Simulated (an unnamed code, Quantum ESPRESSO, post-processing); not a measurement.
# 1T-MgBr2, layer by layer, part 2 of 2

Wanted: polarisability and band edges of 1T-MgBr2, layer by layer.

Quantum ESPRESSO 7.5; plane-wave DFT, LDA, GBRV ultrasoft pseudopotentials; geometry by the unnamed code with PAW datasets.

So far. Step 7 (Bands along a path, 1 layer: no field): Along this path the valence top lies at Γ and the conduction bottom at Γ. Step 13 (Potential by pp.x, 2 layers): The slope in the vacuum is 0.100 eV/Å for an applied 0.10 V/Å, as it should be.

### 14. Band structure, 2 layers: no field

n2.f0.bands.in reads:

```
&control
  prefix = 'n2.f0.bands'
  outdir = './out'
  pseudo_dir = './pseudo'
  calculation = 'bands'
  tefield = .true.
  dipfield = .true.
/
&system
  ibrav = 0
  nat = 6
  ntyp = 2
  ecutwfc = 40
  ecutrho = 200
  occupations = 'smearing'
  smearing = 'fd'
  degauss = 0.004
  edir = 3
  emaxpos = 0.97
  eopreg = 0.04
  eamp = 0.0
  nbnd = 28
/
&electrons
  conv_thr = 1e-07
  mixing_beta = 0.4
  electron_maxstep = 120
  mixing_mode = 'local-TF'
/
ATOMIC_SPECIES
  Br  79.9040  br_lda_v1.4.uspp.F.UPF
  Mg  24.3050  mg_lda_v1.4.uspp.F.UPF
CELL_PARAMETERS angstrom
  3.82200404649682 0.00000000000000 0.00000000000000
  -1.91100202324841 3.30995259763317 0.00000000000000
  0.00000000000000 0.00000000000000 25.25242472600000
ATOMIC_POSITIONS crystal
  Br  0.666666666667 0.333333333333 0.315264805390
  Mg  -0.000000000000 -0.000000000000 0.375316150438
  Br  0.333333333333 0.666666666667 0.435183316010
  Br  0.666666666667 0.333333333333 0.564816682661
  Mg  0.000000000000 0.000000000000 0.624683849666
  Br  0.333333333333 0.666666666667 0.684735195836
K_POINTS crystal_b
4
  0.0000000000 0.0000000000 0.0000000000 12
  0.5000000000 0.0000000000 0.0000000000 12
  0.3333333333 0.3333333333 0.0000000000 12
  0.0000000000 0.0000000000 0.0000000000 1
```

On the command line:

```console
$ cp -r out/n2.f0.save out/n2.f0.bands.save
$ cp out/n2.f0.xml out/n2.f0.bands.xml
$ OMP_NUM_THREADS=1 mpirun -n 4 pw.x -nk 4 -in n2.f0.bands.in > n2.f0.bands.out
```

This step gave:

| Item | Value |
| --- | --- |
| dipole along the normal | 2.08e-5 e·Å |
| valence top, on the run's zero | -2.645 eV |
| conduction bottom, on the run's zero | 1.738 eV |
| gap by band count | 4.383 eV |

Band numbers count within the set of bands kept for display. The electronic bands at the labelled points (eV, zero at the highest filled level of the SCF mesh; v1 is the highest filled band, c1 the lowest empty one):

| point | v4 | v3 | v2 | v1 | c1 | c2 | c3 | c4 |
| --- | --- | --- | --- | --- | --- | --- | --- | --- |
| Γ | -0.04 | -0.04 | 0.00 | 0.00 | 4.38 | 4.98 | 5.81 | 5.86 |
| halfway | -0.54 | -0.27 | -0.22 | -0.19 | 5.79 | 5.98 | 6.52 | 6.78 |
| M | -0.66 | -0.62 | -0.51 | -0.41 | 5.19 | 5.27 | 6.39 | 6.54 |
| halfway | -0.86 | -0.73 | -0.58 | -0.49 | 5.80 | 5.85 | 7.13 | 7.42 |
| K | -0.85 | -0.85 | -0.55 | -0.55 | 5.95 | 6.39 | 7.61 | 7.61 |
| halfway | -0.68 | -0.57 | -0.40 | -0.22 | 6.22 | 6.27 | 7.19 | 7.29 |
| Γ | -0.04 | -0.04 | 0.00 | 0.00 | 4.38 | 4.98 | 5.81 | 5.86 |

Along this path the valence top lies at Γ and the conduction bottom at Γ.

### 15. Polarisability from the dipole between 0 and 0.1 V/A, 2 layers

This step gave:

| Property | Result |
| --- | --- |
| polarisability a cell | 8.841 Å³ |
| sheet polarisability 4πα/A | 8.782 Å |

Table of change of the potential energy, second field less first by z:

| z (Å) | change of the potential energy, second field less first (eV) |
| --- | --- |
| 0 | -0.411 |
| 1 | -0.723 |
| 2 | -0.623 |
| 3 | -0.523 |
| 4 | -0.423 |
| 5 | -0.323 |
| 6 | -0.226 |
| 7 | -0.152 |
| 8 | -0.128 |
| 9 | -0.113 |
| 10 | -0.0795 |
| 11 | -0.0653 |
| 12 | -0.0386 |
| 13 | 0.0245 |
| 14 | 0.0614 |
| 15 | 0.0739 |
| 16 | 0.105 |
| 17 | 0.125 |
| 18 | 0.142 |
| 19 | 0.205 |
| 20 | 0.299 |
| 21 | 0.399 |
| 22 | 0.499 |
| 23 | 0.599 |
| 24 | 0.699 |
| 25 | -0.0248 |

### 16. Geometry from the unnamed code, 3 layers

Level of this step: plane-wave DFT, PBE-D3(BJ), unnamed-code PAW (unnamed code).

System of this step: 1T-MgBr2, 3 layers, AA stacking. The cell holds 9 atoms: 6 Br and 3 Mg. Its edges and angles: a = 3.880 Å, b = 3.880 Å, c = 31.029 Å, α = 90.0°, β = 90.0°, γ = 120.0°. It derives from MgBr2. Vacuum lies along c.

input.yaml reads:

```yaml
crystal:
  lattice:
    - [3.88, 0.0, 0.0]
    - [-1.94, 3.3601785667, 0.0]
    - [0.0, 0.0, 31.028637089]
  atoms:
    - { symbol: Br, position: [0.6666666667, 0.3333333333, 0.2739404884] }
    - { symbol: Mg, position: [0.0, 0.0, 0.3138425369] }
    - { symbol: Br, position: [0.3333333333, 0.6666666667, 0.3537445854] }
    - { symbol: Br, position: [0.6666666667, 0.3333333333, 0.4600979515] }
    - { symbol: Mg, position: [0.0, 0.0, 0.5] }
    - { symbol: Br, position: [0.3333333333, 0.6666666667, 0.5399020485] }
    - { symbol: Br, position: [0.6666666667, 0.3333333333, 0.6462554146] }
    - { symbol: Mg, position: [0.0, 0.0, 0.6861574631] }
    - { symbol: Br, position: [0.3333333333, 0.6666666667, 0.7260595116] }
kpoints:
  mp_grid: { grid: [6, 6, 1] }
hamiltonian:
  xc: pbe
  dispersion: d3bj
scf:
  occupations: { method: fermi_dirac, width: 0.05 }
  convergence: { dr2_threshold: 1.0e-08 }
efield:
  axis: 3
  dipole_correction: true
  ramp_position: 0.97
  ramp_width: 0.04
relax:
  f_tol: 0.01
  cell: { fix: [c, alpha, beta] }
output:
  write_potential: true
  write_density: true
  volumetric_format: npy
```

On the command line:

```console
$ dft run input.yaml --threads 4 --pin off --max-ram 8192MiB --backend cpu --events-out ev --progress --plain --runs-dir out
```

Wall time 19 s (4 threads); peak memory 0.7 GiB.

Relaxation path:

| step | energy less that of the first step (eV) | largest force component (eV/Å) | pressure (GPa) | volume (Å³) |
| --- | --- | --- | --- | --- |
| 1 | 0.0000 | 1.8065 | 3.79 | 404.54 |
| 2 | -1.1665 | 0.3495 | 0.50 | 406.46 |
| 3 | -1.2462 | 0.0947 | -0.04 | 404.89 |
| 4 | -1.2905 | 0.0400 | -0.10 | 398.15 |
| 5 | -1.3053 | 0.0151 | -0.01 | 392.85 |
| 6 | -1.3056 | 0.0056 | 0.00 | 392.34 |
| 7* | -1.3051 | 0.0057 | 0.00 | 392.34 |

Relaxation steps marked * repeat the geometry before them on a plane-wave basis chosen anew for their cell, so energy and pressure can jump there.

Forces are held to the 6 operations that the run works with; a distortion that breaks them can't arise in this run.

| cell as run | before | after | change |
| --- | --- | --- | --- |
| a (Å) | 3.880 | 3.821 | -1.5 % |
| b (Å) | 3.880 | 3.821 | -1.5 % |

The atoms that moved most (Å, along periodic axes as changes of fractional coordinates times the final cell, across vacuum about the mean position):

| atom | dx | dy | dz | length |
| --- | --- | --- | --- | --- |
| Br1 | 0.000 | 0.000 | -0.789 | 0.789 |
| Br9 | 0.000 | 0.000 | 0.787 | 0.787 |
| Mg2 | 0.000 | 0.000 | -0.510 | 0.510 |
| Mg8 | 0.000 | 0.000 | 0.507 | 0.507 |
| Br6 | 0.000 | 0.000 | 0.275 | 0.275 |
| Br4 | 0.000 | 0.000 | -0.270 | 0.270 |
| Br3 | 0.000 | 0.000 | -0.236 | 0.236 |
| Br7 | 0.000 | 0.000 | 0.234 | 0.234 |

Numbers from this step:

- free energy: -22486.1138 eV
- Fermi energy: 1.079 eV
- gap by band count: 4.619 eV
- dipole along the normal: 2.50e-6 e·Å
- vacuum level at the upper face over a Fermi level inside the gap: 4.962 eV
- vacuum level at the lower face over a Fermi level inside the gap: 4.962 eV

### 17. Ground state, 3 layers: no field

Level of this step: plane-wave DFT, LDA, GBRV ultrasoft pseudopotentials (Quantum ESPRESSO 7.5).

n3.f0.in reads:

```
&control
  prefix = 'n3.f0'
  outdir = './out'
  pseudo_dir = './pseudo'
  calculation = 'scf'
  tprnfor = .true.
  tefield = .true.
  dipfield = .true.
/
&system
  ibrav = 0
  nat = 9
  ntyp = 2
  ecutwfc = 40
  ecutrho = 200
  occupations = 'smearing'
  smearing = 'fd'
  degauss = 0.004
  edir = 3
  emaxpos = 0.97
  eopreg = 0.04
  eamp = 0.0
  nbnd = 40
/
&electrons
  conv_thr = 1e-09
  mixing_beta = 0.4
  electron_maxstep = 120
  mixing_mode = 'plain'
/
ATOMIC_SPECIES
  Br  79.9040  br_lda_v1.4.uspp.F.UPF
  Mg  24.3050  mg_lda_v1.4.uspp.F.UPF
CELL_PARAMETERS angstrom
  3.82108326154027 -0.00000000000000 -0.00000000000000
  -1.91054163077013 3.30915517446937 0.00000000000000
  -0.00000000000000 0.00000000000000 31.02863708900000
ATOMIC_POSITIONS crystal
  Br  0.666666666667 0.333333333333 0.248514602314
  Mg  -0.000000000000 0.000000000000 0.297415648849
  Br  0.333333333333 0.666666666667 0.346129446962
  Br  0.666666666667 0.333333333333 0.451383431492
  Mg  0.000000000000 -0.000000000000 0.500073302478
  Br  0.333333333333 0.666666666667 0.548764557244
  Br  0.666666666667 0.333333333333 0.653794080878
  Mg  0.000000000000 -0.000000000000 0.702511042593
  Br  0.333333333333 0.666666666667 0.751413887189
K_POINTS automatic
  6 6 1 0 0 0
```

On the command line:

```console
$ OMP_NUM_THREADS=1 mpirun -n 4 pw.x -nk 2 -in n3.f0.in > n3.f0.out
```

This step gave:

| Property | Result |
| --- | --- |
| free energy | -8918.9574 eV |
| Fermi energy | 1.346 eV |
| dipole along the normal | 0 e·Å |
| valence top, on the run's zero | -1.562 eV |
| conduction bottom, on the run's zero | 2.736 eV |
| gap by band count | 4.298 eV |

### 18. Potential by pp.x, 3 layers

n3.f0.pot.in reads:

```
&inputpp
  prefix = 'n3.f0'
  outdir = './out'
  filplot = 'n3.f0.pot.dat'
  plot_num = 11
/
```

On the command line:

```console
$ OMP_NUM_THREADS=1 mpirun -n 4 pp.x -in n3.f0.pot.in > n3.f0.pot.out
```

Numbers from this step:

```
slope of the potential above                                          : 4.21e-5 eV/Å
upper vacuum line continued to the top atoms, over the valence top    : 7.525 eV
slope of the potential below                                          : 8.44e-6 eV/Å
lower vacuum line continued to the bottom atoms, over the valence top : 7.525 eV
vacuum level at the upper face over the valence top of the mesh       : 7.525 eV
vacuum level at the lower face over the valence top of the mesh       : 7.525 eV
```

### 19. Self-consistent run, 3 layers: field 0.1 V/Å

n3.f1.in is the input of step 17 with these lines changed:

```diff
@@ -1,3 +1,3 @@
 &control
-  prefix = 'n3.f0'
+  prefix = 'n3.f1'
   outdir = './out'
@@ -21,3 +21,3 @@
   eopreg = 0.04
-  eamp = 0.0
+  eamp = 0.00194469
   nbnd = 40
@@ -29,2 +29,3 @@
   mixing_mode = 'plain'
+  startingpot = 'file'
 /
```

On the command line:

```console
$ cp -r out/n3.f0.save out/n3.f1.save
$ OMP_NUM_THREADS=1 mpirun -n 4 pw.x -nk 2 -in n3.f1.in > n3.f1.out
```

Read from the output:

| Item | Value |
| --- | --- |
| free energy | -8918.9620 eV |
| Fermi energy | 1.335 eV |
| dipole along the normal | 0.09196 e·Å |
| valence top, on the run's zero | -1.367 eV |
| conduction bottom, on the run's zero | 2.701 eV |
| gap by band count | 4.068 eV |

### 20. Electrostatic potential, 3 layers

n3.f1.pot.in reads:

```
&inputpp
  prefix = 'n3.f1'
  outdir = './out'
  filplot = 'n3.f1.pot.dat'
  plot_num = 11
/
```

On the command line:

```console
$ OMP_NUM_THREADS=1 mpirun -n 4 pp.x -in n3.f1.pot.in > n3.f1.pot.out
```

This step gave:

| Item | Value |
| --- | --- |
| slope of the potential above | 0.1000 eV/Å |
| upper vacuum line continued to the top atoms, over the valence top | 7.471 eV |
| slope of the potential below | 0.1000 eV/Å |
| lower vacuum line continued to the bottom atoms, over the valence top | 7.227 eV |

The slope in the vacuum is 0.100 eV/Å for an applied 0.10 V/Å, as it should be.

### 21. Band structure, 3 layers: no field

n3.f0.bands.in is the input of step 19 with these lines changed:

```diff
@@ -1,7 +1,6 @@
 &control
-  prefix = 'n3.f1'
+  prefix = 'n3.f0.bands'
   outdir = './out'
   pseudo_dir = './pseudo'
-  calculation = 'scf'
-  tprnfor = .true.
+  calculation = 'bands'
   tefield = .true.
@@ -21,3 +20,3 @@
   eopreg = 0.04
-  eamp = 0.00194469
+  eamp = 0.0
   nbnd = 40
@@ -25,7 +24,6 @@
 &electrons
-  conv_thr = 1e-09
+  conv_thr = 1e-07
   mixing_beta = 0.4
   electron_maxstep = 120
-  mixing_mode = 'plain'
-  startingpot = 'file'
+  mixing_mode = 'local-TF'
 /
@@ -48,3 +46,7 @@
   Br  0.333333333333 0.666666666667 0.751413887189
-K_POINTS automatic
-  6 6 1 0 0 0
+K_POINTS crystal_b
+4
+  0.0000000000 0.0000000000 0.0000000000 12
+  0.5000000000 0.0000000000 0.0000000000 12
+  0.3333333333 0.3333333333 0.0000000000 12
+  0.0000000000 0.0000000000 0.0000000000 1
```

On the command line:

```console
$ cp -r out/n3.f0.save out/n3.f0.bands.save
$ cp out/n3.f0.xml out/n3.f0.bands.xml
$ OMP_NUM_THREADS=1 mpirun -n 4 pw.x -nk 4 -in n3.f0.bands.in > n3.f0.bands.out
```

Numbers from this step:

```
dipole along the normal              : 0 e·Å
valence top, on the run's zero       : -1.562 eV
conduction bottom, on the run's zero : 2.736 eV
gap by band count                    : 4.298 eV
```

Band numbers count within the set of bands kept for display. The electronic bands at the labelled points (eV, zero at the highest filled level of the SCF mesh; v1 is the highest filled band, c1 the lowest empty one):

| point | v4 | v3 | v2 | v1 | c1 | c2 | c3 | c4 |
| --- | --- | --- | --- | --- | --- | --- | --- | --- |
| Γ | -0.02 | -0.02 | 0.00 | 0.00 | 4.30 | 4.68 | 5.17 | 5.81 |
| halfway | -0.30 | -0.23 | -0.18 | -0.16 | 5.74 | 5.88 | 6.01 | 6.50 |
| M | -0.61 | -0.54 | -0.46 | -0.39 | 5.17 | 5.21 | 5.29 | 6.35 |
| halfway | -0.67 | -0.66 | -0.51 | -0.46 | 5.78 | 5.81 | 5.85 | 7.05 |
| K | -0.70 | -0.70 | -0.49 | -0.49 | 5.85 | 6.16 | 6.47 | 7.49 |
| halfway | -0.56 | -0.43 | -0.28 | -0.18 | 6.19 | 6.23 | 6.28 | 7.16 |
| Γ | -0.02 | -0.02 | 0.00 | 0.00 | 4.30 | 4.68 | 5.17 | 5.81 |

Along this path the valence top lies at Γ and the conduction bottom at Γ.

### 22. Polarisability from the dipole between 0 and 0.1 V/A, 3 layers

This step gave:

* polarisability a cell: 13.24 Å³
* sheet polarisability 4πα/A: 13.16 Å

Change of the potential energy, second field less first against z:

| z (Å) | change of the potential energy, second field less first (eV) |
| --- | --- |
| 0 | -0.446 |
| 1 | -0.793 |
| 2 | -0.693 |
| 3 | -0.593 |
| 4 | -0.493 |
| 5 | -0.394 |
| 6 | -0.299 |
| 7 | -0.237 |
| 8 | -0.220 |
| 9 | -0.200 |
| 10 | -0.169 |
| 11 | -0.157 |
| 12 | -0.120 |
| 13 | -0.0573 |
| 14 | -0.0311 |
| 15 | -0.0170 |
| 16 | 0.0163 |
| 17 | 0.0308 |
| 18 | 0.0561 |
| 19 | 0.118 |
| 20 | 0.156 |
| 21 | 0.168 |
| 22 | 0.199 |
| 23 | 0.219 |
| 24 | 0.236 |
| 25 | 0.297 |
| 26 | 0.392 |
| 27 | 0.491 |
| 28 | 0.591 |
| 29 | 0.691 |
| 30 | 0.790 |

### 23. The series side by side

All levels:

| level | sheet polarisability (Å) | gap without a field (eV) | vacuum over the valence top of the mesh (eV) |
| --- | --- | --- | --- |
| 1 layer | 4.378 | 4.518 | 7.623 |
| 2 layers | 8.782 | 4.383 | 7.527 |
| 3 layers | 13.16 | 4.298 | 7.525 |

### 24. Worked from the printed numbers

From 2 to 3 layers, over the growth of the distance between the outermost mean planes: (13.160 − 8.782) Å / 6.273 Å = 0.698 = 1 − 1/ε, so ε = 3.3.

### 25. What came out

* 4πα/A of 1 layer: 4.38 Å
* gap along the path, 1 layer: 4.52 eV
* Kohn-Sham ionisation potential, 1 layer: 7.62 eV
* 4πα/A of 2 layers: 8.78 Å
* gap along the path, 2 layers: 4.38 eV
* Kohn-Sham ionisation potential, 2 layers: 7.53 eV
* 4πα/A of 3 layers: 13.16 Å
* gap along the path, 3 layers: 4.30 eV
* Kohn-Sham ionisation potential, 3 layers: 7.53 eV

The sheet polarisability 4πα/A grows as 4.38, 8.78 and 13.16 Å for 1, 2 and 3 layers (LDA, GBRV ultrasoft). The last layer adds 6.27 Å between the outermost mean planes and 4.38 Å of 4πα/A; 1 − 1/ε = 0.698 gives ε = 3.3 along the normal for the stacked crystal at this spacing. The gap runs 4.52, 4.38 and 4.30 eV, falling with each layer as bands that reach between the layers split. The single layer was relaxed under plain PBE (a = 3.881 Å), the stacks with a dispersion correction (a = 3.822 Å for two layers), so the first step mixes stacking with a strain of -1.5 %. The nearest atoms of neighbouring layers lie 3.94 Å apart. One stacking was chosen. The ions are clamped in the field. Semilocal gaps are too small and shrink less with thickness than quasiparticle gaps, which also feel the screening by neighbours. Spin-orbit coupling is left out; depending on the atoms that carry the levels of interest, it can split and shift them by tens to hundreds of meV.

[Logs are printed without paths, hosts, clocks, repeated set-up lines and the standing remarks that a program may print on its own settings, such as how far it seeks lower states.]

[Hosts, paths, dates, database ids (printed as entryN), source tags and the programs' standing remarks are cut or masked in the printed files.]

[Maps of the electrostatic potential energy from the unnamed code leave out the sawtooth potential of an applied field or a dipole correction, so their vacuum need not be flat; planar profiles and work functions include it.]
